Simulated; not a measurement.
# GaSb monolayer under uniaxial strain along a, the zigzag direction, with the width clamped, part 2 of 3

Wanted: the shifts of the zone-centre modes of GaSb monolayer with strain.

DFT LDA, scalar-relativistic, plane waves, PAW; PAW set soft_1.

So far: Starting point; Relaxation.

## (3) Tight relaxation

Phonons need small forces and stress, so the relaxation is finished with tight tolerances on 9×9×1 k points.

Input file input.yaml:

```yaml
crystal:
  lattice:
    - [4.2689073583, 0.0, 0.0]
    - [-2.1344536791, 3.6969822187, 0.0]
    - [0.0, 0.0, 25.2]
  atoms:
    - { symbol: Ga, position: [0.3333333333, 0.6666666667, 0.4097496447] }
    - { symbol: Sb, position: [0.6666666667, 0.3333333333, 0.383901149] }
  periodic: [true, true, false]
kpoints:
  mp_grid: { grid: [9, 9, 1] }
hamiltonian:
  xc: lda
  pseudopotentials: { kind: paw, paw: { folder: soft_1 }, xc_functional: pbe }
scf:
  occupations: { method: fixed }
output:
  forces: true
  stress: true
  eigenvalues: true
  write_density: true
  write_potential: true
  elf: true
  volumetric_format: npy
relax:
  adjacent_minimum: "off"
  f_tol: 0.001
  max_steps: 60
  cell: { stress_2d_tol: 0.002 }
```

Run with:

```sh
$ dft run input.yaml --threads 4 --pin off --max-ram 16384MiB --backend cpu --events-out ev --progress --plain --runs-dir out
```

Numbers of over 12 decimals in the logs are rounded to 6 here.

The log of the run:

```text
[...]
Crystal: 2 atoms, lattice volume = 397.708 Å³
Basis set: ecut = 420 eV, 7759 PW (Γ)
Bands: 18, of which v1, the nominal top of the filled ones, is band 14 counted from 1 (13 counted from 0)
Symmetry: 6 space group operations
[...]
k-points: 12 of 81 (time reversal used)
[...]
° read free of the cell's end (the report's vacuum.weakly_bound_levels)
--- Relaxed structure (2 steps of the walk, 2 accepted, 1 SCFs on fresh bases) ---
[...]
cell:  # Å, volume = 397.6519 Å³
    - [4.268605, -2.8865453014983354e-11, 0]
    - [-2.134302, 3.696720, 0]
    - [0, 0, 25.2]
  atoms:
    - { symbol: Ga, position: [0.333333, 0.666667, 0.409777] }
    - { symbol: Sb, position: [0.666667, 0.333333, 0.383873] }
[key lines of the parts left out:]
SCF converged after 10 iterations
Free energy (F): -10042.082739 eV
Fermi energy:    -5.160561 eV
P = ½ c Tr σ = -0.0011 N/m
```

Elapsed: 11 s, on 4 threads of Arm Neoverse V1, shared host; peak memory 0.61 GiB; 41 s of CPU time.

Little changed from the start: no atom moved by 0.005 Å and no cell edge by 0.1 %.

This step gave:

| Item | Value |
| --- | --- |
| gap on the k-mesh | 1.017 eV |
| area per atom | 7.89 Å² |

ELF in the ac plane at fractional y = 0.333, with atoms of Sb within 0.2 Å of it. It is the smooth field of the valence electrons, not physical close to the nuclei.

Ten even steps from '_' (0.00) to '@' (0.73), each cell a mean:
```
____________________________
____________________________
____________________________
____________________________
____________________________
____________________________
____________________________
____________________________
____________________________
____________________________
____________________________
____________________________
::::::::::::----======----::
**++==++**####**********####
##++====**##**--......::++##
++::..::==##%%##**++++##%%%%
::______..==##%%@@@@@@@@##++
____________..::::----::..__
____________________________
____________________________
____________________________
____________________________
____________________________
____________________________
```
Columns run along a (4.3 Å), rows up along c (25.2 Å). Atoms in or near the plane, at fractional coordinates: Sb at (0.67, 0.38).

Electrostatic potential energy in the ac plane at fractional y = 0.333, with atoms of Sb within 0.2 Å of it. With pseudopotentials it is smooth inside the atoms' cores, unlike the true potential.

Ten even steps from '_' (-19 eV) to '@' (0 eV), each cell a mean:
```
@@@@@@@@@@@@@@@@@@@@@@@@@@@@
@@@@@@@@@@@@@@@@@@@@@@@@@@@@
@@@@@@@@@@@@@@@@@@@@@@@@@@@@
@@@@@@@@@@@@@@@@@@@@@@@@@@@@
@@@@@@@@@@@@@@@@@@@@@@@@@@@@
@@@@@@@@@@@@@@@@@@@@@@@@@@@@
@@@@@@@@@@@@@@@@@@@@@@@@@@@@
@@@@@@@@@@@@@@@@@@@@@@@@@@@@
@@@@@@@@@@@@@@@@@@@@@@@@@@@@
@@@@@@@@@@@@@@@@@@@@@@@@@@@@
@@@@@@@@@@@@@@@@@@@@@@@@@@@@
@@@@@@@@@@@@@@@@@@@@@@@@@@@@
@@@@@@@@@@@@@@@@@@@@@@@@@@@@
%%%%##%%%%%%##**++==++++##%%
##########++..____________==
%%@@@@@@%%##++--::....::==##
@@@@@@@@@@@@@@@@@@@@@@@@@@@@
@@@@@@@@@@@@@@@@@@@@@@@@@@@@
@@@@@@@@@@@@@@@@@@@@@@@@@@@@
@@@@@@@@@@@@@@@@@@@@@@@@@@@@
@@@@@@@@@@@@@@@@@@@@@@@@@@@@
@@@@@@@@@@@@@@@@@@@@@@@@@@@@
@@@@@@@@@@@@@@@@@@@@@@@@@@@@
@@@@@@@@@@@@@@@@@@@@@@@@@@@@
```
Columns run along a (4.3 Å; values clipped at the 3rd and 97th percentile), rows up along c (25.2 Å). Atoms in or near the plane, at fractional coordinates: Sb at (0.67, 0.38).

Valence density in the ac plane at fractional y = 0.333, with atoms of Sb within 0.2 Å of it. It is the smooth field of the valence electrons, not physical close to the nuclei.

Ten steps, logarithmic in the rise over the least value, from '_' (0.00 × 1e0 e/Å³) to '@' (9.88 × 1e0 e/Å³), each cell a mean:
```
____________________________
____________________________
____________________________
____________________________
____________________________
____________________________
____________________________
____________________________
____________________________
____________________________
____________________________
____________________________
____________________________
............::::------::::..
::::..::::--==**@@@@@@##==--
..______....::==**##**==--::
____________________________
____________________________
____________________________
____________________________
____________________________
____________________________
____________________________
____________________________
```
Columns run along a (4.3 Å), rows up along c (25.2 Å). Atoms in or near the plane, at fractional coordinates: Sb at (0.67, 0.38).

The largest force component left is 0.69 meV/Å, within the tolerances set.

## (4) Zone-centre response at rest

The force constants come from the linear response of the density to a displacement.

The modes at rest are the reference of the series.

input.yaml, the sections that differ from step 3:

```yaml
crystal:
  lattice:
    - [4.2686047967, 0.0, 0.0]
    - [-2.1343023983, 3.6967201926, 0.0]
    - [0.0, 0.0, 25.2]
  atoms:
    - { symbol: Ga, position: [0.3333333333, 0.6666666667, 0.4097773206] }
    - { symbol: Sb, position: [0.6666666667, 0.3333333333, 0.3838734731] }
  periodic: [true, true, false]
output:
  eigenvalues: true
phonons:
  method: dfpt
# kpoints, hamiltonian, scf: as in step 3
# relax: removed
```

The log of the run:

```text
[...]
Crystal: 2 atoms, lattice volume = 397.652 Å³
Basis set: ecut = 420 eV, 7759 PW (Γ), exchange–correlation on 60×60×360 points (8 copies of the dense FFT grid, shifted against one another)
Bands: 18, of which v1, the nominal top of the filled ones, is band 14 counted from 1 (13 counted from 0)
Symmetry: 6 space group operations
k-points: 25 of 81 (irreducible under 2 space group operations, time reversal used)
[...]
SCF iter  10: F=-10042.082731 eV  HF=-10042.082731 eV  |F-HF|=3.27e-11  |Δ(HF+E_count)|=   1.72e-9  Δρ=1.30e-7  dr2=9.21e-11  ethr=1.00e-12  ⟨swp⟩=20.8  Hψ=4557  notcnv=0
SCF 1 converged in 10 iterations: F = -10042.082731 eV  dr2 = 9.21e-11
[...]
DFPT response loops at Γ: preconditioner auto → none (the input reference at scf.mixing.eps_inf says where Resta's filter doesn't serve); β = 0.50; Broyden in place of MSR1
SCF converged after 10 iterations
Free energy (F): -10042.082731 eV
[...]
Internal energy: -10042.082731 eV  (E = F + TS)
E sigma→0 (E₀):  -10042.082731 eV
Fermi energy:    -5.160582 eV
[...]
--- Band table (eV; the first three rows and the last of 25) ---
  k-point 0: bands = [... 10 lower, -15.4277, -7.7002, -5.1606, -5.1606, -4.1431, -2.1159, -0.8421, -0.8421]
  k-point 1: bands = [... 10 lower, -15.3108, -7.7948, -6.2620, -5.4059, -3.1042, -2.0438 (-2.0437°), -0.9408, -0.3827]
  k-point 2: bands = [... 10 lower, -14.9704, -8.6961, -6.6803, -5.8987, -2.8786, -2.0302, -0.3607, 0.2618]
  k-point 24: bands = [... 10 lower, -14.1682, -10.3822, -7.4100, -5.9499, -3.0567, -0.7549, -0.2175, 0.4367]
  ° read free of the cell's end (the report's vacuum.weakly_bound_levels)
--- Phonons (Γ-DFPT): 4 representative perturbations + reference, on 25 of 81 k-points (Σ response iterations 14) ---
  k mesh reduced under 2 symmetry operations, with k and −k counted as one. Each operation leaves every solved perturbation unchanged. A smaller set is not used because it would not reduce the number of displacements times k-points to solve
  ASR residual: 2.085e-4 → 0.000e0 eV/Å²; symmetrization residual: 5.125e-5 eV/Å²
  ASR residual per site (eV/Å²): 2.08e-4 3.54e-5
  Γ frequencies (cm⁻¹): 0.00 0.00 0.00 127.03 244.66 244.66
  non-analytic LO–TO correction: not included (Born effective charges unavailable; polar crystals: no LO–TO splitting at Γ)
```

Run time: 26 s. Hardware: 4 threads; peak memory 1 GiB.

Reading the cycles: dr2 is the Hartree energy of the density residual (eV), the measure of convergence; HF is the Harris–Foulkes estimate of the energy, which meets the free energy F at convergence.

This step gave:

```
sum-rule residual before enforcement                    : 2.08e-4 eV/Å²
point group                                             : 3m
highest optical mode at the zone centre (no LO-TO term) : 244.7 cm⁻¹
lowest optical zone-centre mode                         : 127.0 cm⁻¹
```

Without the LO-TO term. Patterns of degenerate modes are one choice out of their space. The modes at Γ (shares of kinetic energy by element, %):

```csv
mode,frequency (cm⁻¹),symmetry,Ga %,Sb %
1,0.0,acoustic,36,64
2,0.0,acoustic,36,64
3,0.0,acoustic,36,64
4,127.0,A1,64,36
5,244.7,E,64,36
6,244.7,E,64,36
```

Displacements in mode 4 (127.0 cm⁻¹), the largest set to 1:
```
Ga1  0.00  0.00  1.00
Sb2  0.00  0.00 -0.57
```

Displacements in mode 5 (244.7 cm⁻¹), the largest set to 1:
```
Ga1  0.00  1.00  0.00
Sb2  0.00 -0.57  0.00
```

Before it was imposed, the acoustic sum rule was missed by 2.1e-4 eV/Å². Small misses are needed for a sound result but don't prove that mesh and cutoff are converged. The lowest optical mode is real, 127 cm⁻¹.

## (5) A member of the series: uniaxial strain of +5 % along a, the zigzag direction, with the width clamped

The cell takes a uniaxial strain of +5 % along a, the zigzag direction, with the width clamped. The cell is held, and the atoms relax in it.

input.yaml, the sections that differ from step 4:

```yaml
crystal:
  lattice:
    - [4.4820350366, 0.0, 0.0]
    - [-2.2410175183, 3.6967201926, 0.0]
    - [0.0, 0.0, 25.2]
  atoms:
    - { symbol: Ga, position: [0.3311616729, 0.6623233458, 0.4089556235] }
    - { symbol: Sb, position: [0.6688383271, 0.3376766542, 0.3846951702] }
  periodic: [true, true, false]
scf:
  occupations: { method: gaussian, width: 0.02 }
output:
  forces: true
  stress: true
  eigenvalues: true
relax:
  adjacent_minimum: "off"
  f_tol: 0.001
  max_steps: 60
# kpoints, hamiltonian: as in step 4
# phonons: removed
```

The log of the run:

```text
[...]
° read free of the cell's end (the report's vacuum.weakly_bound_levels)
--- Relaxed structure (4 steps of the walk, 4 accepted, 0 SCFs on fresh bases) ---
  F+E_penalty+E_count = -10042.03351062 eV   max|allowed force component| = 1.364e-4 eV/Å
  cell:  # Å, volume = 417.5345 Å³
    - [4.4820350366, 0.0, 0.0]
    - [-2.2410175183, 3.6967201926, 0.0]
    - [0.0, 0.0, 25.2]
  atoms:
    - { symbol: Ga, position: [0.330666, 0.661332, 0.408796] }
    - { symbol: Sb, position: [0.669334, 0.338668, 0.384855] }
[key lines of the parts left out:]
SCF converged after 2 iterations
Free energy (F): -10042.033511 eV
Fermi energy:    -4.959342 eV
P = ½ c Tr σ = -1.3071 N/m
```

The job ended after 21 s (4 threads; peak memory 0.68 GiB; 81 s of CPU time).

Relaxation path:

```csv
step,energy less that of the first step (eV),largest force component (eV/Å)
1,0.0000,0.0617
2,-0.0002,0.0282
3,-0.0003,0.0001
4,-0.0003,0.0001
```

The run keeps the 2 symmetry operations that it works with, so distortions that break them were not tested.

The relaxed structure:

```
Ga Sb
1.0
     4.48204    0.00000    0.00000
    -2.24102    3.69672    0.00000
     0.00000    0.00000   25.20000
Ga Sb
1 1
Direct
  0.33067 0.66133 0.40880
  0.66933 0.33867 0.38485
```

Numbers from this step:

| Property | Result |
| --- | --- |
| gap on the k-mesh | 0.4370 eV |
| area per atom | 8.284 Å² |

The largest force component left is 0.16 meV/Å.

## (6) Modes of this member: uniaxial strain of +5 % along a, the zigzag direction, with the width clamped

The zone-centre modes follow for uniaxial strain of +5 % along a, the zigzag direction, with the width clamped.

input.yaml, the sections that differ from step 5:

```yaml
crystal:
  lattice:
    - [4.4820350366, 0.0, 0.0]
    - [-2.2410175183, 3.6967201926, 0.0]
    - [0.0, 0.0, 25.2]
  atoms:
    - { symbol: Ga, position: [0.3306659435, 0.661331887, 0.4087958468] }
    - { symbol: Sb, position: [0.6693340565, 0.338668113, 0.3848549469] }
  periodic: [true, true, false]
scf:
  occupations: { method: fixed }
output:
  eigenvalues: true
phonons:
  method: dfpt
# kpoints, hamiltonian: as in step 5
# relax: removed
```

The log of the run:

```text
zone centre: on kpoints.mp_grid the ground state, and the responses unless they are solved on pairs of k-points, stand on 25 of the mesh's 81 k-points, reduced under 2 symmetry operations, with k and −k counted as one. Each operation leaves every solved displacement unchanged or reverses it
[...]
Crystal: 2 atoms, lattice volume = 417.535 Å³
Basis set: ecut = 420 eV, 8215 PW (Γ), exchange–correlation on 60×60×360 points (8 copies of the dense FFT grid, shifted against one another)
Bands: 18, of which v1, the nominal top of the filled ones, is band 14 counted from 1 (13 counted from 0)
Symmetry: 2 space group operations
k-points: 25 of 81 (time reversal used)
[...]
SCF iter  10: F=-10042.033496 eV  HF=-10042.033496 eV  |F-HF|=1.95e-10  |Δ(HF+E_count)|=   1.78e-9  Δρ=1.44e-7  dr2=7.12e-11  ethr=1.00e-12  ⟨swp⟩=20.7  Hψ=4461  notcnv=0
SCF 1 converged in 10 iterations: F = -10042.033496 eV  dr2 = 7.12e-11
[...]
SCF converged after 10 iterations
Free energy (F): -10042.033496 eV
[...]
Internal energy: -10042.033496 eV  (E = F + TS)
E sigma→0 (E₀):  -10042.033496 eV
Fermi energy:    -5.178166 eV
[...]
--- Band table (eV; the first three rows and the last of 25) ---
  k-point 0: bands = [... 10 lower, -15.2673, -7.6197, -5.5460, -5.2206, -4.7412, -2.0171 (-2.0171°), -1.1688, -0.9597]
  k-point 1: bands = [... 10 lower, -15.1533, -7.7801, -6.2843, -5.7833, -3.6976, -1.9641 (-1.9641°), -1.0949, -0.7121]
  k-point 2: bands = [... 10 lower, -14.8219, -8.7375, -6.5533, -6.2624, -3.4668, -1.9926, -0.5323, 0.2388]
  k-point 24: bands = [... 10 lower, -14.1755, -10.4285, -7.3699, -5.9214, -3.0949, -0.8977, -0.2340, 0.3768]
  ° read free of the cell's end (the report's vacuum.weakly_bound_levels)
[...]
ASR residual: 2.748e-4 → 0.000e0 eV/Å²; symmetrization residual: 1.246e-5 eV/Å²
  ASR residual per site (eV/Å²): 2.75e-4 1.14e-4
  Γ frequencies (cm⁻¹): 0.00 0.00 0.00 120.43 220.61 228.85
[...]
```

Wall time 39 s (4 threads); peak memory 1.1 GiB.

Numbers from this step:

- sum-rule residual before enforcement: 2.75e-4 eV/Å²
- point group: m
- highest optical mode at the zone centre (no LO-TO term): 228.8 cm⁻¹
- lowest optical zone-centre mode: 120.4 cm⁻¹

Without the LO-TO term. Patterns of degenerate modes are one choice out of their space. The modes at Γ (shares of kinetic energy by element, %):

```csv
mode,frequency (cm⁻¹),symmetry,Ga %,Sb %
1,0.0,acoustic,36,64
2,0.0,acoustic,36,64
3,0.0,acoustic,36,64
4,120.4,A',64,36
5,220.6,A'',64,36
6,228.8,A',64,36
```

The lowest optical mode is real, 120 cm⁻¹, and the highest lies at 228.8 cm⁻¹.

Between step 4 and this run (strain 5 %) the value for the highest optical mode at the zone centre (no LO-TO term) moves from 245 cm⁻¹ to 229 cm⁻¹ (-6 %).

(Part 2 of 3 ends here.)

[Logs are printed without paths, hosts, clocks, repeated set-up lines and the standing remarks that a program may print on its own settings, such as how far it seeks lower states.]

[Hosts, paths, dates, database ids (printed as entryN), source tags and the programs' standing remarks are cut or masked in the printed files.]
